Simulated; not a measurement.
# I(V) of Al(100) / 5 layers LiF / Al(100), part 2 of 2

How much leaks through the barrier in Al(100) / 5 layers LiF / Al(100)?

unnamed code; plane-wave DFT, PBE+D3(BJ), PAW files; relaxation of a short slab with its lowest layers held (the session's first sound run).

So far. Step 2 (Relaxation of a short slab): The largest force component on a free atom ends at 0.0059 eV/Å, under the tolerance of 0.03, after 4 steps.

### 3. Under bias

Bulk layers are now laid under and over the relaxed middle, so that the leads repeat exactly. The density is solved on a 7×7 mesh with one point along the slab's normal, since vacuum closes the cell; the transmission takes a finer 18×18 mesh, because tunnelling weighs small parts of the zone. The current is taken at 300 K, and the energy step of 0.036 eV resolves that Fermi function; the density is filled with the wider smearing of 0.1 eV, which the coarser mesh needs. The outer part of each lead acts as a reservoir.

This step: plane-wave DFT, PBE, PAW files; density and current solved under bias between two reservoirs (Landauer), middle relaxed in a short slab, bulk layers laid on.

System of this step: Al(100) / 5 layers LiF / Al(100). The cell holds 35 atoms: 25 Al, 5 F and 5 Li. Its edges and angles: a = 2.862 Å, b = 2.862 Å, c = 74.302 Å, α = 90.0°, β = 90.0°, γ = 90.0°. It derives from LiF and Al. Regions: left lead, 13 atoms (13 Al); barrier, 10 atoms (5 F and 5 Li); right lead, 12 atoms (12 Al). Vacuum lies along c.

File input.yaml:

```yaml
crystal:
  lattice:
    - [2.862347037, 0.0, 0.0]
    - [0.0, 2.862347037, 0.0]
    - [0.0, 0.0, 74.3020207411]
  atoms:
    - { symbol: Al, position: [0.0, 0.0, 0.0942100892] }
    - { symbol: Al, position: [0.5, 0.5, 0.1214500617] }
    - { symbol: Al, position: [0.0, 0.0, 0.1486900341] }
    - { symbol: Al, position: [0.5, 0.5, 0.1759300066] }
    - { symbol: Al, position: [0.0, 0.0, 0.2031699791] }
    - { symbol: Al, position: [0.5, 0.5, 0.2304099516] }
    - { symbol: Al, position: [0.0, 0.0, 0.257649924] }
    - { symbol: Al, position: [0.5, 0.5, 0.2848898965] }
    - { symbol: Al, position: [0.0, 0.0, 0.312129869] }
    - { symbol: Al, position: [0.5, 0.5, 0.3393698415] }
    - { symbol: Al, position: [0.0, 0.0, 0.3666098139] }
    - { symbol: Al, position: [0.5, 0.5, 0.3947215992] }
    - { symbol: Al, position: [0.0, 0.0, 0.4223373191] }
    - { symbol: F, position: [0.0, 0.0, 0.4602972169] }
    - { symbol: Li, position: [0.5, 0.5, 0.4605574229] }
    - { symbol: F, position: [0.5, 0.5, 0.4872091542] }
    - { symbol: Li, position: [0.0, 0.0, 0.4872033476] }
    - { symbol: F, position: [0.0, 0.0, 0.5139689393] }
    - { symbol: Li, position: [0.5, 0.5, 0.5139687613] }
    - { symbol: F, position: [0.5, 0.5, 0.5407291251] }
    - { symbol: Li, position: [0.0, 0.0, 0.5407340897] }
    - { symbol: F, position: [0.0, 0.0, 0.5676407701] }
    - { symbol: Li, position: [0.5, 0.5, 0.5673824241] }
    - { symbol: Al, position: [0.0, 0.0, 0.6055858816] }
    - { symbol: Al, position: [0.5, 0.5, 0.6333901861] }
    - { symbol: Al, position: [0.0, 0.0, 0.6606301585] }
    - { symbol: Al, position: [0.5, 0.5, 0.687870131] }
    - { symbol: Al, position: [0.0, 0.0, 0.7151101035] }
    - { symbol: Al, position: [0.5, 0.5, 0.742350076] }
    - { symbol: Al, position: [0.0, 0.0, 0.7695900484] }
    - { symbol: Al, position: [0.5, 0.5, 0.7968300209] }
    - { symbol: Al, position: [0.0, 0.0, 0.8240699934] }
    - { symbol: Al, position: [0.5, 0.5, 0.8513099659] }
    - { symbol: Al, position: [0.0, 0.0, 0.8785499383] }
    - { symbol: Al, position: [0.5, 0.5, 0.9057899108] }
kpoints:
  mp_grid: { grid: [7, 7, 1] }
hamiltonian:
  xc: pbe
scf:
  occupations: { method: fermi_dirac, width: 0.1 }
  max_iter: 80
output:
  current_voltage:
    leads: [[4, 6], [29, 31]]
    bias: [0.25, 0.5, 1.0]
    kmesh: [18, 18]
    de: 0.036
    electrode_ends: [12, 23]
  write_potential: true
  write_density: true
  volumetric_format: npy
  elf: true
```

The run is started by

```
> dft run input.yaml --threads 8 --pin off --max-ram 14336MiB --backend cpu --events-out ev --progress --plain --runs-dir out
```

Numbers of over 12 decimals in the logs are rounded to 6 here.

Output:

```text
[...]
Crystal: 35 atoms, lattice volume = 608.759 Å³
Basis set: ecut = 420 eV, 11917 PW (Γ)
Bands: 98, of which v1, the nominal top of the filled ones, is band 63 counted from 1 (62 counted from 0)
Symmetry: 8 space group operations
[...]
k-points: 10 of 49
[...]
SCF iter   1: F=—  HF=-18516.719498 eV  |F-HF|=—  |Δ(HF+E_count)|=         —  Δρ=2.55e-3  dr2=3.56e0  ethr=1.77e-3  ⟨swp⟩=9.6  Hψ=5851  notcnv=0  defer=58
[...]
SCF iter   8: F=-18516.652825 eV  HF=-18516.652825 eV  |F-HF|=1.46e-8  |Δ(HF+E_count)|=   7.92e-9  Δρ=2.50e-6  dr2=4.51e-8  ethr=8.00e-11  ⟨swp⟩=19.7  Hψ=4982  notcnv=0
SCF 1 converged in 8 iterations: F = -18516.652825 eV  dr2 = 4.51e-8
[...]
bias +0 V, iteration  1: dr2 9.25e-2 eV, mean Fermi level 5.4168 eV
bias +0 V, iteration  2: dr2 5.26e-4 eV, mean Fermi level 5.4123 eV
bias +0 V, iteration  3: dr2 7.92e-5 eV, mean Fermi level 5.4119 eV
bias +0 V, iteration  4: dr2 5.00e-6 eV, mean Fermi level 5.4118 eV
bias +0 V, iteration  5: dr2 1.73e-6 eV, mean Fermi level 5.4116 eV
bias +0 V, iteration  6: dr2 6.56e-8 eV, mean Fermi level 5.4116 eV
bias +0.25 V, iteration  1: dr2 3.40e1 eV, mean Fermi level 5.4023 eV
bias +0.25 V, iteration  2: dr2 5.26e0 eV, mean Fermi level 5.4067 eV
bias +0.25 V, iteration  3: dr2 5.59e-3 eV, mean Fermi level 5.4083 eV
bias +0.25 V, iteration  4: dr2 1.42e-4 eV, mean Fermi level 5.4079 eV
bias +0.25 V, iteration  5: dr2 3.54e-6 eV, mean Fermi level 5.4081 eV
bias +0.25 V, iteration  6: dr2 1.19e-6 eV, mean Fermi level 5.4079 eV
bias +0.25 V, iteration  7: dr2 2.44e-7 eV, mean Fermi level 5.4079 eV
bias +0.25 V, iteration  8: dr2 4.27e-8 eV, mean Fermi level 5.4079 eV
bias +0.5 V, iteration  1: dr2 5.23e-6 eV, mean Fermi level 5.4043 eV
bias +0.5 V, iteration  2: dr2 6.42e-7 eV, mean Fermi level 5.4045 eV
bias +0.5 V, iteration  3: dr2 1.67e-7 eV, mean Fermi level 5.4047 eV
bias +0.5 V, iteration  4: dr2 6.27e-8 eV, mean Fermi level 5.4047 eV
bias +1 V, iteration  1: dr2 8.05e-5 eV, mean Fermi level 5.3977 eV
bias +1 V, iteration  2: dr2 8.39e-6 eV, mean Fermi level 5.3984 eV
bias +1 V, iteration  3: dr2 3.27e-6 eV, mean Fermi level 5.3988 eV
bias +1 V, iteration  4: dr2 9.87e-8 eV, mean Fermi level 5.3989 eV
transmission: 256 of 2530 steps passed
transmission: 506 of 2530 steps passed
[...]
transmission: 2530 of 2530 steps passed
[...]
SCF converged after 8 iterations
Free energy (F): -18516.652825 eV
[...]
Internal energy: -18516.345030 eV  (E = F + TS)
E sigma→0 (E₀):  -18516.498927 eV
Entropy (-TS):   -0.307794 eV (-8.794 meV/atom)
Fermi energy:    5.422449 eV
[...]
--- Band table (eV; the first three rows and the last of 10) ---
  k-point 0: bands = [... 59 lower, 8.6871, 9.2823, 9.5590, 10.0523, 10.1878, 10.6179, 10.6695, 10.6853, ... 31 higher]
  k-point 1: bands = [... 59 lower, 7.2210, 7.3112, 7.3885, 7.6689, 7.7433, 7.8292, 7.9047, 8.1586, ... 31 higher]
  k-point 2: bands = [... 59 lower, 4.3138, 4.4754, 4.6441, 4.9649, 5.2253, 5.5542, 5.9106, 6.1489, ... 31 higher]
  k-point 9: bands = [... 59 lower, 4.6231, 4.8116, 4.8471, 4.9186, 5.2679, 5.2711, 5.3109, 5.4640, ... 31 higher]
--- Current–voltage curve ---
  leads      : [4, 6] from 7.00 to 27.24 and [29, 31] from 47.06 to 67.30 Å, reservoirs outside 19.88 and 54.42
  electrodes : end at 31.38 and 45.00 Å
  density    : 150 bands, filled at a thermal energy of 1.000e-1 eV; current at 300 K
  bias (V)   current (A)   every other point   every other energy   edges, levels   drop (V)   electrons moved   misfit (meV)   iterations
        +0      0.0000e0            0.0000e0             0.0000e0        0.0000e0     +0.000            0.00e0           27.0   6
     +0.25    2.0539e-12          1.8765e-12           2.0945e-12      4.7180e-16     +0.248           1.02e-3           28.0   8
      +0.5    5.2203e-12          4.0934e-12           5.2211e-12      1.6422e-13     +0.496           2.05e-3           28.8   4
        +1    1.2983e-11          1.7379e-11           1.2983e-11      6.1761e-14     +0.993           4.10e-3           30.3   4
  At 0 V the conductance is 2.9441e-10 S, 3.5934e9 S/m².
```

Wall time 3.8 min (8 threads of Arm Neoverse V2, shared host); peak memory 3.7 GiB; 24 min of CPU time.

The column dr2 measures how far the density is from self-consistency, as an energy; F and HF (Harris–Foulkes) agree once it is small.

This run has no spin polarisation although its electron count is odd.

Numbers from this step:

```yaml
free_energy: -18516.6528 eV
energy_at_zero_smearing: -18516.4989 eV
fermi_energy: 5.422 eV
conductance_at_0_v: 3.59e9 S/m²
conductance_at_0_v_per_cell: 3.80e-6 G₀
current_at_0p25_v: 2.05e-12 A
voltage_drop_at_0p25_v: 0.2480 V
current_at_0p5_v: 5.22e-12 A
voltage_drop_at_0p5_v: 0.4960 V
current_at_1_v: 1.30e-11 A
voltage_drop_at_1_v: 0.9926 V
cell_area: 8.193 Å²
i_v_at_the_lowest_positive_bias_per_cell: 1.06e-7 G₀
```

Cell area 8.193 Å². Current through one cell, I against bias:

| bias (V) | current through one cell, I (pA) |
| --- | --- |
| 0.000 | 0 |
| 0.250 | 2.05 |
| 0.500 | 5.22 |
| 1.000 | 13.0 |

Curves for up to five of the biases; the window between the two Fermi levels is ±V/2. Transmission per spin, zone mean against energy, zero at the mean Fermi level; read off at these points:

| energy (eV) | 0 V | 0.25 V | 0.5 V | 1 V |
| --- | --- | --- | --- | --- |
| -0.792 | - | - | - | 8.4e-8 |
| -0.720 | - | - | - | 8.4e-8 |
| -0.648 | - | - | - | 4.1e-7 |
| -0.540 | - | - | 8.6e-8 | 1.0e-7 |
| -0.468 | - | - | 8.8e-8 | 1.2e-7 |
| -0.396 | - | 8.3e-8 | 1.1e-6 | 9.1e-8 |
| -0.324 | - | 9.1e-8 | 2.5e-7 | 8.8e-8 |
| -0.252 | 7.8e-8 | 1.5e-7 | 1.5e-7 | 7.4e-8 |
| -0.144 | 4.9e-6 | 9.4e-8 | 8.8e-8 | 7.0e-8 |
| -0.108 | 3.4e-5 | 1.0e-7 | 7.6e-8 | 6.0e-8 |
| -0.072 | 2.0e-7 | 2.8e-7 | 7.4e-8 | 6.0e-8 |
| 0.000 | 3.5e-6 | 8.7e-8 | 7.8e-8 | 6.6e-8 |
| 0.036 | 1.5e-5 | 7.8e-8 | 1.0e-7 | 1.1e-7 |
| 0.072 | 3.3e-7 | 7.9e-8 | 1.9e-7 | 1.0e-7 |
| 0.144 | 8.8e-8 | 9.0e-8 | 7.3e-8 | 2.9e-7 |
| 0.252 | 1.2e-7 | 7.5e-8 | 7.9e-8 | 6.5e-8 |
| 0.324 | - | 7.0e-8 | 1.4e-7 | 6.7e-7 |
| 0.396 | - | 9.2e-8 | 4.8e-7 | 6.3e-8 |
| 0.468 | - | - | 8.3e-8 | 5.3e-8 |
| 0.540 | - | - | 1.8e-7 | 1.0e-7 |
| 0.648 | - | - | - | 5.9e-8 |
| 0.720 | - | - | - | 5.1e-8 |
| 0.792 | - | - | - | 5.7e-8 |

Open channels of the leads at 0 V, zone mean against energy, zero at the Fermi level:

| energy (eV) | channels left | channels right |
| --- | --- | --- |
| -0.288 | 1.53 | 1.53 |
| -0.252 | 1.53 | 1.53 |
| -0.216 | 1.56 | 1.56 |
| -0.180 | 1.55 | 1.55 |
| -0.144 | 1.58 | 1.58 |
| -0.108 | 1.58 | 1.58 |
| -0.072 | 1.56 | 1.56 |
| -0.036 | 1.68 | 1.68 |
| 0.000 | 1.71 | 1.73 |
| 0.036 | 1.73 | 1.73 |
| 0.072 | 1.69 | 1.69 |
| 0.108 | 1.71 | 1.71 |
| 0.144 | 1.69 | 1.71 |
| 0.180 | 1.68 | 1.68 |
| 0.216 | 1.70 | 1.75 |
| 0.252 | 1.77 | 1.77 |
| 0.288 | 1.80 | 1.80 |

Table of Hartree potential energy less that at 0 V, planar mean by z:

| z (Å) | 0.25 V (eV) | 0.5 V (eV) | 1 V (eV) |
| --- | --- | --- | --- |
| 0.0 | -0.00364 | -0.0104 | -0.0287 |
| 2.5 | 0.0550 | 0.108 | 0.213 |
| 5.0 | 0.110 | 0.220 | 0.440 |
| 7.5 | 0.121 | 0.243 | 0.486 |
| 10.0 | 0.121 | 0.243 | 0.487 |
| 12.5 | 0.121 | 0.243 | 0.487 |
| 15.0 | 0.121 | 0.243 | 0.488 |
| 17.5 | 0.121 | 0.243 | 0.486 |
| 20.0 | 0.121 | 0.243 | 0.487 |
| 22.5 | 0.121 | 0.243 | 0.487 |
| 25.0 | 0.121 | 0.243 | 0.487 |
| 27.5 | 0.121 | 0.243 | 0.487 |
| 30.0 | 0.122 | 0.244 | 0.488 |
| 32.5 | 0.118 | 0.237 | 0.475 |
| 35.0 | 0.0697 | 0.140 | 0.281 |
| 37.5 | 0.0108 | 0.0221 | 0.0455 |
| 40.0 | -0.0456 | -0.0908 | -0.180 |
| 42.5 | -0.0975 | -0.195 | -0.388 |
| 45.0 | -0.129 | -0.257 | -0.513 |
| 47.5 | -0.128 | -0.256 | -0.512 |
| 50.0 | -0.129 | -0.257 | -0.512 |
| 52.5 | -0.128 | -0.256 | -0.510 |
| 55.0 | -0.126 | -0.251 | -0.501 |
| 57.5 | -0.127 | -0.253 | -0.505 |
| 60.0 | -0.129 | -0.258 | -0.515 |
| 62.5 | -0.130 | -0.259 | -0.518 |
| 65.0 | -0.127 | -0.255 | -0.509 |
| 67.5 | -0.128 | -0.255 | -0.508 |
| 70.0 | -0.102 | -0.208 | -0.430 |
| 72.5 | -0.0457 | -0.0958 | -0.203 |

Valence density in the ca plane at fractional y = 0.000, with atoms of Al and F and Li within 0.2 Å of it. It is the smooth field of the valence electrons, not physical close to the nuclei.

Ten steps, logarithmic in the rise over the least value, from '0' (0 e/Å³) to '9' (12 e/Å³), each cell a mean:
```
37741479841377314798410110011111111100011111
02200256520022002565200111111111111111111111
00000022210000000222100011111111111111111111
00000000000000000000000011111111111111111111
00000011100000000111000011111111111111111111
00000134310000001343100111111111111111111111
15521368631155213686310111011111111110111111
48851489852488414898510110001111111100011111
```
Columns run along c (16.0 Å, from fractional 0.48 to 0.69 of the cell), rows up along a (2.9 Å). Atoms in or near the plane, at fractional coordinates: Li at (0.49, 0.00), F at (0.51, 0.00), Li at (0.54, 0.00), F at (0.57, 0.00), Al at (0.61, 0.00), Al at (0.66, 0.00).

Electrostatic potential energy in the ca plane at fractional y = 0.000, with atoms of Al and F and Li within 0.2 Å of it. With pseudopotentials it is smooth inside the atoms' cores, unlike the true potential.

Ten even steps from '0' (-34 eV) to '9' (8 eV), each cell a mean:
```
75675689999855765799710288522697102885236970
86555799999975556899975899866899758998678997
98778999999988778999999999999999999999999999
99989999999999999999999999999999999999999999
99888999999998889999999999999999999999999999
87656899999986567999998999988999989999889999
85565699999865655899931499744798314996447983
75786589999856875799600178511586001784016960
```
Columns run along c (16.0 Å, from fractional 0.35 to 0.57 of the cell; values clipped at the 3rd and 97th percentile), rows up along a (2.9 Å). Atoms in or near the plane, at fractional coordinates: Al at (0.37, 0.00), Al at (0.42, 0.00), F at (0.46, 0.00), Li at (0.49, 0.00), F at (0.51, 0.00), Li at (0.54, 0.00), F at (0.57, 0.00).

ELF in the ca plane at fractional y = 0.000, with atoms of Al and F and Li within 0.2 Å of it. It is the smooth field of the valence electrons, not physical close to the nuclei.

Values in units of 1e-1, 5 rows by 16 columns, each cell a mean:
```
3.0 4.6 1.2 4.4 3.1 4.4 2.0 4.6 3.4 7.6 4.0 5.4 3.4 7.6 3.9 5.4
5.1 5.9 5.8 5.9 5.2 5.6 6.7 6.7 1.4 4.7 1.3 0.2 1.0 4.7 1.3 0.2
6.0 6.0 6.3 5.8 6.1 5.9 7.0 6.5 0.8 0.8 0.3 0.3 0.2 0.8 0.3 0.3
4.4 5.6 4.4 5.7 4.5 5.3 5.2 6.3 2.1 6.8 2.3 0.5 1.8 6.8 2.3 0.5
2.6 4.1 1.2 3.8 2.7 3.9 2.1 3.9 3.8 7.0 4.3 7.9 3.8 6.9 4.2 8.0
```
Columns run along c (16.0 Å, from fractional 0.33 to 0.55 of the cell), rows up along a (2.9 Å). Atoms in or near the plane, at fractional coordinates: Al at (0.37, 0.00), Al at (0.42, 0.00), F at (0.46, 0.00), Li at (0.49, 0.00), F at (0.51, 0.00), Li at (0.54, 0.00).

The biased cycles converged, and the potential of a lead differs from one period to the next by at most 30 meV, within some hundredths of an eV as wanted.

By hand: at 1 V the transmission averages 1.8e-7 per spin between −V/2 and V/2, so I ≈ G0 T V = 7.748×10⁻⁵ S × 1.8e-7 × 1 V = 1.4e-11 A, against 1.3e-11 A from the program's sum.

### 4. Slope of the curve

This step: plane-wave DFT, PBE, PAW files; density and current solved under bias between two reservoirs (Landauer), differences of the sweep.

Table of dI/dV by differences by bias:

| bias (V) | dI/dV by differences (G0 a cell) |
| --- | --- |
| 0.125 | 1.1e-7 |
| 0.375 | 1.6e-7 |
| 0.750 | 2.0e-7 |

### 5. Outcome

```
conductance at 0 V        : 3.6e9 S/m²
current density at 0.25 V : 25068600 A/m²
current density at 0.5 V  : 63715800 A/m²
current density at 1 V    : 1.58e8 A/m²
voltage drop at 1 V       : 0.993 V
```

What this shows: The junction passes 1.6e8 A/m² at 1 V and has a conductance of 3.6e9 S/m² at 0 V. With 3.8e-6 G0 per surface cell the junction is in the tunnelling regime. 99.3 % of the bias falls between the cuts in the two leads at 1 V, the rest at the reservoirs. I/V changes by a factor of 1.6 from 0.25 to 1 V: the curve is superlinear. The conductance at 0 V is 36 times I/V at 0.25 V: the 0 V transmission averaged over ±0.125 eV is 7.6e-6; the step from there to 1.1e-7 is the change of the transmission under bias. Inside the window of the last bias the transmission varies by a factor of 17, so the current hangs on where the levels lie against the Fermi energies. On every other k-point the current differs by up to 34 % (at 1 V), so the mesh isn't converged. A semilocal functional makes the barrier's gap too small, which is expected to leave the current too high. The LiF is strained by 0.55 % in plane.

[Logs are printed without paths, hosts, clocks, repeated set-up lines and the standing remarks that a program may print on its own settings, such as how far it seeks lower states.]

[Hosts, paths, dates, database ids (printed as entryN), source tags and the programs' standing remarks are cut or masked in the printed files.]
